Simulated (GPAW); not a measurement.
HgBr2 (2H monolayer), treated twice.

The cell holds 3 atoms: 1 Hg and 2 Br. Cell: a = 3.979 Å, b = 3.979 Å, c = 14.200 Å, α = 90.0°, β = 90.0°, γ = 120.0°. Vacuum lies along c.

```xyz
3
Lattice="3.9786 0.0000 0.0000 -1.9893 3.4455 0.0000 0.0000 0.0000 14.2000" Properties=species:S:1:pos:R:3
Hg    0.0000    2.2970    7.1000
Br    1.9893    1.1485    8.8689
Br    1.9893    1.1485    5.3311
```

The structure was relaxed with PBE. The runs that relaxed it are not among those shown. Spin-orbit coupling is left out unless a run names it.

The first (GPAW, one-shot HSE06 on PBE, PAW, 6×6×1 mesh, static) moved the gap on the mesh from 1.78 eV to 2.67 eV.

**Question.** What gap does the second give (GPAW, one-shot PBE0 on PBE, PAW, 6×6×1 mesh, static)?

3.40 eV, that is +0.73 eV from the first. A hybrid holds a fixed share of exchange, and no screening is computed.

Wall times in the study that this comes from, which may hold more runs than are used here (GPAW, HgBr2, 3 atoms, cutoff 450 eV), all on 4 MPI ranks of Arm Neoverse V1, shared host:

| run | level | k-mesh | wall time |
| --- | --- | --- | --- |
| SCF | PBE | 9×9×1 | 8.9 s |
| hybrid levels | HSE06 on PBE | 6×6×1 | 3.9 s |
| hybrid levels | PBE0 on PBE | 6×6×1 | 3.8 s |

Each time is that of one step. Some steps read the files of earlier runs, which need not all be listed here.

[Paths, hosts, dates, memory and timing lines, banners, echoed tables and standing remarks are left out of the program output.]

[Logs are printed without paths, hosts, clocks, repeated set-up lines and the standing remarks that a program may print on its own settings, such as how far it seeks lower states.]

[Runs of the session that timed out or met a known fault of the program may be left out.]

[Hosts, paths, dates, database ids (printed as entryN), source tags and the programs' standing remarks are cut or masked in the printed files.]
